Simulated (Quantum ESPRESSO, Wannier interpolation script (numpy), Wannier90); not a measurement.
# 1T VSe2 monolayer: anomalous Hall and Nernst conductivities from Wannier functions, part 3 of 3

Wanted: a Wannier model of 1T VSe2 monolayer with spin–orbit coupling, checked against the run, and its Hall response.

Quantum ESPRESSO and Wannier90; PBE with U = 3.2 eV on V, plane waves, spinors with spin–orbit coupling; Wannier interpolation.

So far. Step 3 (Relaxation): Over 7 geometries the lattice constant goes from 3.464 to 3.444 Å and the thickness between the outer atoms from 3.14 to 3.16 Å; the total force ends at 0.12 eV/Å. Step 4 (Self-consistent run): The run ends ferromagnetic, in the typed pattern.

**11. Berry-phase sums**

Level of this step: Wannier interpolation of PBE+U plane-wave DFT on spinors with spin-orbit coupling, PseudoDojo norm-conserving fully relativistic potentials; rigid bands, intrinsic parts; majority spin along the axis (Wannier interpolation script (numpy)).

Now the model is summed over the zone. Several meshes show the convergence; the finer ones use the symmetry of the state to skip equivalent points.

A script takes Wannier90's subspace and gauge as they are, with no iterations of its own, and reads the exact spin matrices. Pairs of states closer than 0.02 eV are damped in the spin and orbital sums (the key broadening serves the optics alone). Meshes are rounded to multiples of the Wannier mesh, and the results are averaged over the point group, which imposes its zeros and equalities. The cell holds 16.1 Å along the normal, vacuum included. Logs give S/cm of that cell; tables and results give the sheet's conductance, and components with a current or field along the normal have no meaning. The axis is that of the majority spin, which the programs print as a positive magnetization.

File berry.in:

```
seed = w
model = wannier90
reduce_mesh = true
fermi_energy = 0.13897
temperature = 100
threads = 4
electrons = 17
moments = 0.000 -0.000 1.770  0.000 -0.000 -0.174  0.000 -0.000 -0.174
meshes = 55 55 1  115 115 1  175 175 1
outer_window = -13.55 21.55
frozen_window = -13.55 3.14
broadening = 0.05
plane = -0.5 -0.5 -0.0  1 0 0  0 1 0
plane_points = 61
node_window = 0.2
node_mesh = 14
```

The run is started by

```bash
$ python berry.py berry.in
```

The log of the run:

```text
Wannier interpolation of Berry-phase quantities

 bands 94, functions 28, k-points 25 (5 5 1), neighbours 8
 states in the outer window: 82 to 93; frozen: 20 to 21
 subspace: Omega_I = 29.4236 A^2 [...]; least singular value of the projections 3.40e-01; [...]; share on the trial orbitals 0.9715
 total spread 39.5414 A^2
   n      centre (A)                     spread (A^2)
   1    0.0000    0.0000    8.0750     2.3724
   2    0.0000    0.0000    8.0750     2.5279
   3    0.0000    0.0000    8.0750     0.8353
   4    0.0000    0.0000    8.0750     0.8836
   5    0.0000    0.0000    8.0750     0.8258
   6    0.0000    0.0000    8.0750     0.8375
[...]
sums are averaged over 12 operations of the point group (6 with time reversal)
 Fermi level of the model for 17 electrons at 100 K: 0.1268 eV (-12 meV from the typed one)
 model ready after 1 s

 anomalous Hall conductivity at the Fermi level (S/cm)
   mesh            T = 0: yz          zx          xy    |  T: yz          zx          xy       seconds   points summed
   55   55    1          0.0         0.0       170.7  |         0.0         0.0       172.9       1.4      3025
  115  115    1          0.0         0.0       168.0  |         0.0         0.0       171.7       0.7      1400
  175  175    1          0.0         0.0       168.8  |         0.0         0.0       172.1       1.3      3000
 mesh 55 55 1: spin Hall z:xy x:yz y:zx     -30.0      -0.3       4.6; orbital     -81.2     -14.7     400.7; Nernst   0.000   0.000  -0.250
 mesh 115 115 1: spin Hall z:xy x:yz y:zx     -30.7      -0.3       4.5; orbital     -82.8     -14.5     401.4; Nernst   0.000   0.000  -0.239
 mesh 175 175 1: spin Hall z:xy x:yz y:zx     -30.6      -0.3       4.5; orbital     -82.2     -14.6     401.0; Nernst   0.000   0.000  -0.240
 largest part removed by the averaging on the shifted mesh 55 55 1 (noise of model and mesh): ahc 0, shc 1, ohc 1

 at the Fermi level, T = 100 K: states below 17.000, density of states 4.266 /eV a cell
 anomalous Nernst conductivity yz zx xy (A/(m K)):     0.000     0.000    -0.240
 plasma energies xx yy zz (eV):    1.933    1.933    0.000
 spin moment of the model (muB):    0.000    0.000    1.467
 orbital moment about the atoms (muB):   0.0000   0.0000  -0.5801
 spin Hall conductivity ((hbar/e) S/cm); rows current, columns field
   x       -18.4        0.0        0.0
             0.0       18.4       -0.3
             0.0       -4.5        0.0
   y         0.0       18.4        0.3
            18.4        0.0        0.0
             4.5        0.0        0.0
   z         0.0      -30.6        0.0
            30.6        0.0        0.0
             0.0        0.0        0.0
 orbital (atom-centred) Hall conductivity ((hbar/e) S/cm); rows current, columns field
   x        49.2        0.0        0.0
             0.0      -49.2      -14.6
             0.0     -401.0        0.0
   y         0.0      -49.2       14.6
           -49.2        0.0        0.0
           401.0        0.0        0.0
   z         0.0      -82.2        0.0
            82.2        0.0        0.0
             0.0        0.0        0.0
[...]
curvature map on 61 x 61 points: largest |Omega| x y z (A^2)        0.6        0.7       12.6

 touching points of neighbouring bands within 0.2 eV: 0 found (0 s; the search isn't exhaustive)
    k (fractional)              lower band  E-EF (eV)  Chern number

 done after 7 s
```

Wall time 7.3 s (4 threads of Arm Neoverse V1, shared host); peak memory 0.19 GiB; 18 s of CPU time.

The model follows the run's bands within 1.5 eV of the Fermi energy to 9.6 meV r.m.s. and 36 meV at worst, inside the 50 and 400 meV that were set as limits.

On the meshes from coarse to fine the Hall conductance at 100 K reads 0.721, 0.716 and 0.717 e²/h. The last step changes it by under 1 %, so at the Fermi energy the sum has settled for this model.

On the meshes from coarse to fine the spin Hall component z:xy at 100 K reads -0.125, -0.128 and -0.128 (hbar/e) e²/h. The last step changes it by under 1 %, so at the Fermi energy the sum has settled for this model.

T = 100 K, mesh [175, 175, 1]. Table of anomalous Hall conductivity, xy by shift of the Fermi energy, zero at the neutral filling:

```tsv
shift of the Fermi energy (eV)	anomalous Hall conductivity, xy (e²/h)
-1.50	1.92
-1.40	0.825
-1.30	-0.683
-1.20	-0.37
-1.10	-0.191
-1.00	-0.265
-0.90	-1.17
-0.80	-1.27
-0.65	0.327
-0.55	0.721
-0.45	0.534
-0.35	-0.443
-0.25	-0.32
-0.15	0.198
-0.05	0.57
0.00	0.717
0.05	0.895
0.15	1.07
0.25	1.21
0.35	1.35
0.45	1.51
0.55	1.67
0.65	1.80
0.80	1.78
0.90	1.51
1.00	1.00
1.10	0.438
1.20	0.166
1.30	-0.033
1.40	-0.125
1.50	0
```

T = 100 K, mesh [175, 175, 1]. Spin Hall conductivity, z:xy against shift of the Fermi energy, zero at the neutral filling:

```tsv
shift of the Fermi energy (eV)	spin Hall conductivity, z:xy ((hbar/e) e²/h)
-1.50	0.027
-1.40	-0.42
-1.30	-0.815
-1.20	-0.075
-1.10	0.268
-1.00	1.25
-0.90	0.954
-0.80	0.673
-0.65	0.567
-0.55	0.402
-0.45	0.233
-0.35	0.362
-0.25	0.319
-0.15	0.103
-0.05	-0.064
0.00	-0.128
0.05	-0.209
0.15	-0.267
0.25	-0.303
0.35	-0.338
0.45	-0.371
0.55	-0.409
0.65	-0.438
0.80	-0.445
0.90	-0.429
1.00	-0.334
1.10	-0.177
1.20	-0.082
1.30	0.018
1.40	0.063
1.50	-0.001
```

Sign(Ω) log10(1 + |Ω|/Å²), Ω along z of the filled states over k along [1.0, 0.0, 0.0] and k along [0.0, 1.0, 0.0].

Values, 12 rows by 16 columns, each cell a mean:
```
-0.59 -0.47 -0.25  0.21  0.39 -0.01 -0.32 -0.53 -0.57 -0.30 -0.10  0.16  0.23 -0.06 -0.19 -0.46
-0.36 -0.23 -0.19 -0.17 -0.16 -0.18 -0.18 -0.18 -0.28 -0.31 -0.09  0.03  0.03  0.02  0.02 -0.16
 0.17 -0.14 -0.16 -0.13 -0.18 -0.39 -0.29 -0.13 -0.15 -0.18 -0.01  0.25  0.13  0.01  0.09  0.17
 0.39 -0.03 -0.21 -0.23 -0.30 -0.58 -0.73 -0.47 -0.27 -0.25 -0.19  0.19  0.29  0.01  0.04  0.11
-0.21 -0.15 -0.21 -0.41 -0.66 -0.88 -0.89 -0.84 -0.82 -0.70 -0.44 -0.20 -0.11 -0.22 -0.17 -0.19
-0.54 -0.25 -0.17 -0.15 -0.44 -0.87 -0.60  0.46 -0.06 -0.88 -0.61 -0.19 -0.14 -0.20 -0.43 -0.53
-0.53 -0.43 -0.20 -0.14 -0.19 -0.61 -0.88 -0.06  0.46 -0.60 -0.87 -0.44 -0.15 -0.17 -0.25 -0.54
-0.19 -0.17 -0.22 -0.11 -0.20 -0.44 -0.70 -0.82 -0.84 -0.89 -0.88 -0.66 -0.41 -0.21 -0.15 -0.21
 0.11  0.04  0.01  0.29  0.19 -0.19 -0.25 -0.27 -0.47 -0.73 -0.58 -0.30 -0.23 -0.21 -0.03  0.39
 0.17  0.09  0.01  0.13  0.25 -0.01 -0.18 -0.15 -0.13 -0.29 -0.39 -0.18 -0.13 -0.16 -0.14  0.17
-0.16  0.02  0.02  0.03  0.03 -0.09 -0.31 -0.28 -0.18 -0.18 -0.18 -0.16 -0.17 -0.19 -0.23 -0.36
-0.46 -0.19 -0.06  0.23  0.16 -0.10 -0.30 -0.57 -0.53 -0.32 -0.01  0.39  0.21 -0.25 -0.47 -0.59
```
Columns: k along [1.0, 0.0, 0.0] from -0.5 to 0.5; rows upwards: k along [0.0, 1.0, 0.0] from -0.5 to 0.5.

**12. Spin Hall conductivity by postw90**

postw90 gives one component by its own formula, as a check of size and sign.

File w.win:

```
(the same file with)
berry = true
berry_task = shc
shc_method = qiao
berry_kmesh = 55 55 1
shc_alpha = 1
shc_beta = 2
shc_gamma = 3
kubo_adpt_smr = false
kubo_smr_fixed_en_width = 0.02
fermi_energy_min = -0.8610
fermi_energy_max = 1.1390
fermi_energy_step = 0.1
```

The run is started by

```bash
$ OMP_NUM_THREADS=1 mpirun -n 4 postw90.x w > shc.out
```

The log of the run:

```text
[excerpt: banners, tables of k-points and intermediate centres left out]
                                    SYSTEM
                                    ------
                              Lattice Vectors (Ang)
                    a_1     3.444215   0.000000   0.000000
                    a_2    -1.722107   2.982778   0.000000
                    a_3     0.000000   0.000000  16.150000
                   Unit Cell Volume:     165.91424  (Ang^3)
                        Reciprocal-Space Vectors (Ang^-1)
                    b_1     1.824272   1.053244  -0.000000
                    b_2     0.000000   2.106488   0.000000
                    b_3     0.000000  -0.000000   0.389052
 *----------------------------------------------------------------------------*
 |   Site       Fractional Coordinate          Cartesian Coordinate (Ang)     |
 +----------------------------------------------------------------------------+
 | v    1   0.00000   0.00000   0.50000   |    0.00000   0.00000   8.07500    |
 | se   1   0.33333   0.66667   0.59774   |   -0.00000   1.98852   9.65349    |
 | se   2   0.66667   0.33333   0.40226   |    1.72211   0.99426   6.49651    |
 *----------------------------------------------------------------------------*
 *-------------------------------- POSTW90 -----------------------------------*
 |  Number of Wannier Functions               :                28             |
 |  Number of electrons per state             :                 1             |
 |  Scissor shift applied to conduction bands :             0.000             |
 |  Number of valence bands                   :       not defined             |
 |  Fermi energy     :      21 steps from   -0.861 to    1.139 eV             |
 |  Output verbosity (1=low, 5=high)          :                 1             |
[... cut ...]
 | Completeness relation is fully satisfied [Eq. (B1), PRB 56, 12847 (1997)]  |
 +----------------------------------------------------------------------------+
 |                  b_k Vectors (Ang^-1) and Weights (Ang^2)                  |
 |                  ----------------------------------------                  |
 |            No.         b_k(x)      b_k(y)      b_k(z)        w_b           |
 |            ---        --------------------------------     --------        |
 +----------------------------------------------------------------------------+
 |                           b_k Directions (Ang^-1)                          |
 |                           -----------------------                          |
 |            No.           x           y           z                         |
 |            ---        --------------------------------                     |
 +----------------------------------------------------------------------------+
 Reading restart information from file w.chk :
 written on   at 01:54:30 ... done
 Reading overlaps from w.mmn in get_AA_R
 Computed and read Wannier centres different. This can happen for guiding_centres=T
 Reading spin matrices from w.spn in get_SS_R : Created
 Reading spin matrices from w.spn in get_SHC_R : Created
 Reading overlaps from w.mmn in get_SHC_R
 Properties calculated in module  b e r r y
   * Spin Hall Conductivity
     Qiao's SHC (Phys.Rev.B 98.214402)
     Fermi energy scan
 Calculation started
   k-points       wall      diff
 Interpolation grid: 55 55 1
 Using fixed smearing
       fixed smearing width    0.020 eV
 Output data files related to Spin Hall conductivity:
   * w-shc-fermiscan.dat
 All done: postw90 exiting
```

T = 0 K, mesh [55, 55, 1]. Spin Hall conductivity, z:xy against shift of the Fermi energy, zero at the Fermi energy typed for the model:

```tsv
shift of the Fermi energy (eV)	spin Hall conductivity, z:xy ((hbar/e) e²/h)
-1.000	1.21
-0.900	0.639
-0.800	0.569
-0.700	0.298
-0.600	0.641
-0.500	0.035
-0.400	0.327
-0.300	0.423
-0.200	0.256
-0.100	-0.008
0.000	-0.143
0.100	-0.233
0.200	-0.283
0.300	-0.317
0.400	-0.376
0.500	-0.401
0.600	-0.434
0.700	-0.46
0.800	-0.461
0.900	-0.447
1.000	-0.36
```

The scan is centred on the Fermi energy typed for the model. At zero temperature and on this coarse mesh it is a rough check: at zero shift it gives -0.143 against -0.128 from the script's dense sum.

**13. Size in conductance quanta**

The log gives 172.1 S/cm for a cell 16.15 Å high. A sheet's conductance is that value times the height: 172.1 S/cm × 16.15×10⁻⁸ cm = 2.779×10⁻⁵ S. One quantum is e²/h = 3.874×10⁻⁵ S, so the sheet carries 0.717 e²/h, whatever the vacuum.

**14. Summary of results**

```json
{"state": "ferromagnetic", "anomalous Hall conductivity at 100 K, σ_xy": "0.717 e²/h", "anomalous Nernst conductivity at 100 K": "-0.39 nA/K, in doubt", "spin Hall conductivity z:xy (spin:current,field) at 100 K": "-0.128 (hbar/e) e²/h", "Wannier functions": "28, miss along the path 9.6 meV r.m.s. near the Fermi energy"}
```

At 100 K the intrinsic Hall conductivity of the sheet is 0.717 e²/h. The spin Hall conductivity z:xy is -0.128 (hbar/e) e²/h. In doubt: the Nernst value (not checked against a second model). A shift of the Fermi energy by ±0.1 eV moves the largest component between 0.435 and 0.998 e²/h, so doping, disorder or another functional can change it much. The curvature on the map reaches about 13 Å². In the results only the spin Hall component with the spin along the moments is given; where spin–orbit splittings are small, it also hangs on the damping of close pairs (0.02 eV here). Only the intrinsic part is computed; wherever there are carriers, scattering adds side-jump and skew parts of either sign. The typed magnetic state was kept; it was not shown to be the lowest, and a real sample may order otherwise.

[Logs and program files are shortened in this print: banners, set-up blocks, solver, clock and traceback lines can be left out without a mark of their own.]

[Logs are printed without paths, hosts, clocks, repeated set-up lines and the standing remarks that a program may print on its own settings, such as how far it seeks lower states.]

[Hosts, paths, dates, database ids (printed as entryN), source tags and the programs' standing remarks are cut or masked in the printed files.]

[Where a cell is said to come from a database of computed structures, the database is the Materials Project.]

[Lattice constants of own cells that a recipe calls measured were typed without a cited source.]

[This study's Quantum ESPRESSO runs used version 7.5.]
